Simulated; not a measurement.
# Conductance of a monatomic arsenic chain across one stretched bond, extrapolated from near contact into tunnelling

When an atomic contact is pulled apart, its conductance first holds near a plateau and then falls exponentially. An experimenter who knows the conductance close to contact would like to predict it farther out, or to read a gap width from a measured conductance. We ask how well one conductance, taken at a stretch of 0.7 Å, predicts that at 1.8 Å.

The system is a hypothetical one. Arsenic crystallises as a layered semimetal, and an evenly spaced chain with partly filled bands would tend to distort and open a gap. Here the chain is held even and metallic, apart from one stretched bond.

## The end of a half-chain

Let each atom carry one orbital at energy zero, with hopping $-t$ between neighbours. The band is $E=-2t\cos ka$, with $0<ka<\pi$. Removing the end atom of a semi-infinite chain leaves an identical chain, so the Green's function at the end atom obeys

$$g_s=\frac{1}{E-t^2g_s}\quad\Rightarrow\quad t^2g_s^2-Eg_s+1=0 .$$

The retarded root, with negative imaginary part, is

$$g_s=-\frac{e^{ika}}{t},$$

which is $-i/t$ at the band centre.

## Joining two half-chains

Let the left chain end at atom 0 and the right chain begin at atom 1. In the isolated left chain, an incoming wave of unit amplitude is fully reflected:

$$\phi_n=e^{ik(n-1)a}-e^{-ik(n-1)a},\qquad \phi_0=-2i\sin ka .$$

We now join the ends by a hopping $-t'$, with $t'=\alpha t$. The end atoms keep their on-site energies, which is an approximation. Dyson's equation for the amplitudes reads

$$\psi_0=\phi_0-g_st'\psi_1,\qquad \psi_1=-g_st'\psi_0 ,$$

and elimination of $\psi_0$ gives

$$\psi_1=\frac{-g_st'\phi_0}{1-g_s^2t'^2}.$$

The wave on the right is purely outgoing and has the same velocity as the incoming one, so $T=|\psi_1|^2$. With $g_s^2t'^2=\alpha^2e^{2ika}$,

$$T=\frac{4\alpha^2\sin^2ka}{1+\alpha^4-2\alpha^2\cos 2ka}.$$

We place the Fermi level at the band centre, $ka=\pi/2$:

$$T=\frac{4\alpha^2}{(1+\alpha^2)^2}.$$

This is a quadratic equation for $\alpha$, $\sqrt T\,\alpha^2-2\alpha+\sqrt T=0$. Its two roots have product 1, and a weakened bond takes the smaller:

$$\alpha=\frac{1-\sqrt{1-T}}{\sqrt T}.$$

## Dependence on the stretch

We assume $\alpha=e^{-\gamma d}$, so that $\alpha=1$ in the unstretched chain. Since $(1/\alpha-\alpha)/2=\sinh\gamma d$, the transmission at any filling can be written

$$\frac1T=1+\frac{\sinh^2\gamma d}{\sin^2ka}.$$

For small $d$ the loss is quadratic in the stretch, which is the origin of the plateau. For large $d$, $T\propto e^{-2\gamma d}$.

Finally, we treat the $N$ open channels as alike. With coherent, elastic transport, Landauer's formula gives $G=NT\,G_0$, where $G_0=2e^2/h$ includes both spins.

## The arsenic chain

| quantity | symbol | value | unit | origin |
| --- | --- | --- | --- | --- |
| open channels per spin of the perfect chain | $N$ | 3 | – | computed [1] |
| stretch at the anchor | $d_1$ | 0.7 | Å | chosen condition |
| conductance there | $g_1$ | 1.852 | G₀ | computed [1] |
| stretch asked for | $d_2$ | 1.8 | Å | chosen condition |
| level of the transmission function | $\text{level}$ | plane waves | – | computed [1] |

[1] Computed: unnamed code, DFT PBE, plane waves, PAW; transmission of a junction in a chain.

The transmission per channel at the anchor is

$$T_1=\frac{G_1}{N\,G_0}=\frac{1.852}{3}=0.6173 .$$

The hopping ratio follows from the inverted formula:

$$\alpha_1=\frac{1-\sqrt{1-0.6173}}{\sqrt{0.6173}}=\frac{1-0.6186}{0.7857}=\frac{0.3814}{0.7857}=0.4854 .$$

This one point fixes the decay constant:

$$\gamma=-\frac{\ln\alpha_1}{d_1}=-\frac{\ln 0.4854}{0.7000\ \text{Å}}=1.033\ \text{Å}^{-1}.$$

At the larger stretch,

$$\alpha_2=e^{-\gamma d_2}=\exp(-1.033\times1.800)=0.1558,$$

$$T_2=\frac{4\times0.1558^2}{(1+0.1558^2)^2}=0.09255,$$

$$G_2=NT_2\,G_0=3\times0.09255\,G_0=0.278\,G_0 .$$

Half of the perfect chain's conductance is lost when $T=1/2$, for which the inverted formula gives $\alpha_{1/2}=\sqrt2-1$. Hence

$$d_{1/2}=-\frac{\ln(\sqrt2-1)}{1.033\ \text{Å}^{-1}}=0.853\ \text{Å}.$$

## Against the full calculation

| quantity | by hand | reference | unit | hand value less reference |
| --- | --- | --- | --- | --- |
| conductance at 1.8 Å | 0.278 | 0.191 (a) | G₀ | +0.0870 (+46 %) |
| stretch of half conductance, against linear interpolation in the table | 0.853 | 0.859 (a) | Å | −0.0060 (−0.7 %) |

(a) Full calculation, as in [1].

full calculation against the stretch (the reference) (computed: unnamed code, DFT PBE, plane waves, PAW; transmission of a junction in a chain):

| stretch (Å) | G (G₀) |
| --- | --- |
| 0.300 | 2.76 |
| 0.700 | 1.85 |
| 1.20 | 0.744 |
| 1.80 | 0.191 |
| 2.50 | 0.0359 |
| 3.30 | 0.00528 |

The reference is a computed transmission, based on density-functional theory with the PBE functional, and not a measurement. The anchor comes from the same calculation, so the comparison tests only the extrapolation.

The half-conductance stretch agrees within the uncertainty of a straight line drawn between two widely spaced rows. It is a weak test, because the point lies only about 0.15 Å beyond the anchor.

At 1.8 Å the model is too high by 46 %, and the table shows why. Between 2.5 and 3.3 Å the conductance falls by a factor $0.0359/0.00528\approx6.8$. With $T\propto e^{-2\gamma d}$, this means a decay constant of about 1.2 Å⁻¹, larger than the one fitted near contact. Applying the inverted formula to each row from 0.7 Å outwards, and comparing neighbouring rows, gives about the same constant in every interval, so the steeper decay already holds from the anchor on. The model therefore overestimates the conductance at 1.8 Å by a factor of about $\exp(2\times0.17\times1.1)\approx1.4$, which is nearly the whole miss. The physical reading is that the hopping steepens as a barrier forms between the atoms, and tends towards the decay of the wave functions in vacuum.

Two other simplifications work in the opposite direction:

- **Unequal channels.** The σ and π channels decay at different rates, and the slowest rules at large stretch. This alone would make the fall flatten with distance, whereas the table shows it steepening.
- **Filling.** Away from the band centre $\sin^2ka<1$, so the same $T_1$ requires a smaller $\gamma$. In the ratio of $1/T-1$ at the two stretches $\sin^2ka$ cancels, leaving $(\sinh\gamma d_2/\sinh\gamma d_1)^2$, which decreases with decreasing $\gamma$. The predicted conductance at 1.8 Å would therefore rise further.

A shift of the end atoms' energies as the bond opens may also contribute; that remains a conjecture.

## Use in an experiment

In a break-junction experiment, such an estimate would serve to choose the amplifier range or to turn a measured conductance into a gap width. The first use needs only the order of magnitude and bears the error easily. For the second, an error of 46 % in conductance corresponds to between 0.1 and 0.2 Å in distance. That is acceptable for telling contact from tunnelling, but too coarse for calibrating a displacement to a few hundredths of an ångström.

The error grows with the distance extrapolated: by the same argument it reaches a factor between two and three at 3.3 Å. For work that far out, the decay constant should be fitted to two points in the tunnelling range. A real junction also has bulk electrodes, whose broader bands and better screening differ from those of chain leads, so the anchor and the decay constant must be determined anew for it.

Measured cost of this study's runs, whether or not they are used above (SCF, transmission and DOS, PBE, As, 14 atoms, k-mesh 1×1×4, cutoff 420 eV): 6 runs, 12 to 13 s each, on 4 threads of AMD EPYC 9R45 (Zen 5), shared host.
